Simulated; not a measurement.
# 1T-SnS2 bilayer (AB) in a perpendicular field, part 2 of 2

Wanted: the out-of-plane response of the 1T-SnS2 bilayer (AB). A positive field points along +c.

Plane-wave DFT, PBE-D3(BJ), built-in PAW (the session's first sound run).

So far. Step 10 (Field on, atoms free, field 0.1 V/Å): The dipole is 0.0630 e·Å, and the gap on the mesh 1.317 eV. Step 11 (Relaxing in the field, field -0.1 V/Å): The dipole is -0.0630 e·Å, and the gap on the mesh 1.317 eV.

### Step 12. Response, atoms relaxed

This step: plane-wave DFT, PBE-D3(BJ), built-in PAW; response to a field along the normal, atoms relaxed.

The same analysis on the two relaxed runs holds the ionic part too; their mesh is coarser, so small differences from the held value can come from that.

This step gave:

```yaml
equivalent_conductor_thickness_p_eps_0ae: 9.802 Å
distance_between_the_outer_atoms: 8.905 Å
```

Dipole of the cell against applied field:

| applied field (V/Å) | dipole of the cell (e·Å) |
| --- | --- |
| -0.1000 | -0.0630 |
| 0.1000 | 0.0630 |

Local field over the applied field, running mean. From the potentials at -0.1 and 0.1 V/Å; running mean over 2.5 Å. Table of local field over applied field by z:

z (Å), local field over applied field and a bar from the least value:
```
      4.5      0.999 ##############################
      5.0      0.997 ##############################
      5.5      0.992 ##############################
      6.0      0.975 #############################
      6.5      0.927 ############################
      7.0      0.813 #########################
      7.5      0.689 #####################
      8.0      0.560 ##################
      8.5      0.399 #############
      9.0      0.167 #######
      9.5      0.125 #####
     10.0     -0.031 #
     10.5     -0.065 
     11.0     -0.027 #
     11.5      0.116 #####
     12.0      0.143 ######
     12.5      0.320 ###########
     13.0      0.353 ############
     13.5      0.362 ############
     14.0      0.358 ############
     14.5      0.286 ##########
     15.0      0.129 #####
     15.5      0.104 #####
     16.0     -0.057 
     16.5     -0.064 
     17.0      0.005 ##
     17.5      0.134 ######
     18.0      0.196 #######
     18.5      0.447 ##############
     19.0      0.583 ##################
     19.5      0.711 ######################
     20.0      0.840 ##########################
     20.5      0.940 ############################
     21.0      0.979 #############################
     21.5      0.993 ##############################
     22.0      0.998 ##############################
     22.5      0.999 ##############################
```

Electrons, planar mean, per unit field. Induced electron density against z:

| z (Å) | induced electron density (e/Å³ per V/Å) |
| --- | --- |
| 4.5 | 2.8e-6 |
| 5.0 | 1.0e-5 |
| 5.5 | 3.4e-5 |
| 6.0 | 1.1e-4 |
| 6.5 | 3.4e-4 |
| 7.0 | 9.6e-4 |
| 7.5 | 0.00247 |
| 8.0 | 0.00495 |
| 8.5 | 0.00392 |
| 9.0 | 5.2e-4 |
| 9.5 | -0.00481 |
| 10.0 | -0.0199 |
| 10.5 | 0.00164 |
| 11.0 | 0.0181 |
| 11.5 | 0.00373 |
| 12.0 | -5.2e-4 |
| 12.5 | -0.00334 |
| 13.0 | -0.00303 |
| 13.5 | 3.3e-4 |
| 14.0 | 0.00353 |
| 14.5 | 0.00267 |
| 15.0 | 2.6e-4 |
| 15.5 | -0.00563 |
| 16.0 | -0.0212 |
| 16.5 | 0.00787 |
| 17.0 | 0.0164 |
| 17.5 | 0.00298 |
| 18.0 | -7.7e-4 |
| 18.5 | -0.00476 |
| 19.0 | -0.00450 |
| 19.5 | -0.00210 |
| 20.0 | -7.9e-4 |
| 20.5 | -2.7e-4 |
| 21.0 | -8.9e-5 |
| 21.5 | -2.7e-5 |
| 22.0 | -7.8e-6 |
| 22.5 | -2.2e-6 |

The induced dipole is that of a conductor 9.80 Å thick.

### Step 13. With spin-orbit coupling, k-mesh 12×12×1

This step: plane-wave DFT, PBE, fully relativistic PAW with spin-orbit coupling.

Heavy atoms split their bands by spin-orbit coupling, so this run uses fully relativistic files and two-component states.

input.yaml

```yaml
crystal:
  lattice:
    - [3.6659147724, 0.0, 0.0]
    - [-1.8329573862, 3.174775321, 0.0]
    - [0.0, 0.0, 26.9044185409]
  atoms:
    - { symbol: S, position: [0.6666666667, 0.3333333333, 0.3345175435] }
    - { symbol: Sn, position: [0.0, 0.0, 0.389608889] }
    - { symbol: S, position: [0.3333333333, 0.6666666667, 0.4445989288] }
    - { symbol: S, position: [0.0, 0.0, 0.5554010712] }
    - { symbol: Sn, position: [0.3333333333, 0.6666666667, 0.610391111] }
    - { symbol: S, position: [0.6666666667, 0.3333333333, 0.6654824565] }
kpoints:
  mp_grid: { grid: [12, 12, 1] }
  band_path:
    path: [[0, 0, 0], [0.5, 0, 0], [0.33333333, 0.33333333, 0], [0, 0, 0]]
    npoints: 16
hamiltonian:
  xc: pbe
  pseudopotentials: { kind: paw_fr }
magnetization:
  noncollinear: true
  spin_orbit: true
scf:
  occupations: { method: fermi_dirac, width: 0.05 }
  convergence: { dr2_threshold: 1.0e-09 }
efield:
  axis: 3
  dipole_correction: true
  ramp_position: 0.97
  ramp_width: 0.06
  amplitude: 0
output:
  write_potential: true
  write_density: true
  volumetric_format: npy
```

Started as:

```bash
$ dft run input.yaml --threads 4 --pin off --max-ram 6144MiB --backend cpu --events-out ev --progress --plain --runs-dir out
```

Run time: 97 s. Hardware: 4 threads of Arm Neoverse V1, shared host; peak memory 2 GiB.

This step gave:

```yaml
dipole_along_the_normal: 3.45e-6 e·Å
gap_along_the_path: 1.346 eV
smallest_direct_gap_along_the_path: 1.564 eV
ionisation_energy_upper_face: 6.739 eV
electron_affinity_upper_face: 5.393 eV
gap_the_smaller_of_path_and_mesh: 1.346 eV
```

The electronic bands at the labelled points (eV, zero at the Fermi level of the run, which the smearing sets inside the gap):

| point | band 49 | band 50 | band 51 | band 52 | band 53 | band 54 | band 55 | band 56 |
| --- | --- | --- | --- | --- | --- | --- | --- | --- |
| Γ | -0.85 | -0.85 | -0.81 | -0.81 | 1.48 | 1.48 | 2.10 | 2.10 |
| halfway | -0.90 | -0.90 | -0.77 | -0.77 | 1.75 | 1.75 | 1.90 | 1.90 |
| M | -1.00 | -1.00 | -0.94 | -0.94 | 0.62 | 0.62 | 1.02 | 1.02 |
| halfway | -1.28 | -1.28 | -1.02 | -1.02 | 1.41 | 1.41 | 1.76 | 1.76 |
| K | -1.45 | -1.45 | -1.30 | -1.30 | 1.94 | 1.94 | 1.94 | 1.94 |
| halfway | -1.32 | -1.32 | -0.77 | -0.77 | 2.03 | 2.03 | 2.22 | 2.22 |
| Γ | -0.85 | -0.85 | -0.81 | -0.81 | 1.48 | 1.48 | 2.10 | 2.10 |

The gap is 1.35 eV, with the valence edge 6.74 eV and the conduction edge 5.39 eV under the upper vacuum level.

### Step 14. With spin-orbit coupling, k-mesh 12×12×1, field 0.1 V/Å

The same in a field along the normal.

input.yaml: that of step 13 with these lines changed.

```diff
@@ -14,5 +14,3 @@
   mp_grid: { grid: [12, 12, 1] }
-  band_path:
-    path: [[0, 0, 0], [0.5, 0, 0], [0.33333333, 0.33333333, 0], [0, 0, 0]]
-    npoints: 16
+  band_path: { path: [[0, 0, 0], [0.12, 0, 0]], npoints: 24 }
 hamiltonian:
@@ -31,3 +29,3 @@
   ramp_width: 0.06
-  amplitude: 0
+  amplitude: 0.1
 output:
```

Wall time 75 s (4 threads); peak memory 2 GiB.

Numbers from this step:

```
dipole along the normal            : 0.06186 e·Å
gap along the path                 : 2.176 eV
smallest direct gap along the path : 2.250 eV
gap, the smaller of path and mesh  : 1.315 eV
```

The dipole is 0.0619 e·Å, and the gap 1.315 eV.

### Step 15. Varying the input

This step: plane-wave DFT, PBE-D3(BJ), built-in PAW.

A run with a changed input: it repeats the earlier run at 0.05 V/Å with efield.dipole_correction from true to false.

input.yaml, the sections that differ from step 14:

```yaml
kpoints:
  mp_grid: { grid: [18, 18, 1] }
  band_path:
    path: [[0, 0, 0], [0.5, 0, 0], [0.33333333, 0.33333333, 0], [0, 0, 0]]
    npoints: 16
hamiltonian:
  xc: pbe
  dispersion: d3bj
scf:
  occupations: { method: fermi_dirac, width: 0.05 }
  convergence: { dr2_threshold: 1.0e-10 }
efield:
  axis: 3
  dipole_correction: false
  ramp_position: 0.97
  ramp_width: 0.06
  amplitude: 0.05
# crystal, output: as in step 14
# magnetization: removed
```

Elapsed: 19 s, on 4 threads; peak memory 0.73 GiB.

| quantity | this run | earlier run | difference |
| --- | --- | --- | --- |
| dipole along the normal (e·Å) | 0.04813 | 0.03092 | 0.017 |
| gap along the path (eV) | 1.322 | 1.334 | -0.012 |
| smallest direct gap along the path (eV) | 1.555 | 1.564 | -0.0091 |

With the dipole correction off, the periodic images add a field of their own to the typed one.

What moves beyond 0.01 in its unit (for the dipole 0.5 % and 5e-5 e·Å): dipole along the normal (+0.0172 e·Å) and gap along the path (-0.0119 eV).

These numbers are not those of the isolated slab.

### Step 16. Results

```json
{"gap without field": "1.34 eV", "ionisation energy, upper face": "6.74 eV", "electron affinity, upper face": "5.40 eV", "equivalent conductor thickness, atoms held": "9.62 Å", "equivalent conductor thickness, atoms relaxed": "9.80 Å"}
```

What this shows: The induced dipole equals that of a perfect conductor 9.62 Å thick, while the outer atoms lie 8.90 Å apart; an out-of-plane ε follows only once a thickness t is chosen, by 1 − 1/ε = 9.62 Å / t. The gap goes from 1.34 eV to 1.16 eV at 0.3 V/Å. Letting the atoms follow the field adds 0.19 Å to the equivalent conductor thickness: the ionic part of the response. Semilocal functionals give gaps that are too small, and excitons are not included. The field series itself is without spin-orbit coupling.

[Logs are printed without paths, hosts, clocks, repeated set-up lines and the standing remarks that a program may print on its own settings, such as how far it seeks lower states.]

[Hosts, paths, dates, database ids (printed as entryN), source tags and the programs' standing remarks are cut or masked in the printed files.]

[Maps of the electrostatic potential energy from the program leave out the sawtooth potential of an applied field or a dipole correction, so their vacuum need not be flat; planar profiles and work functions include it.]
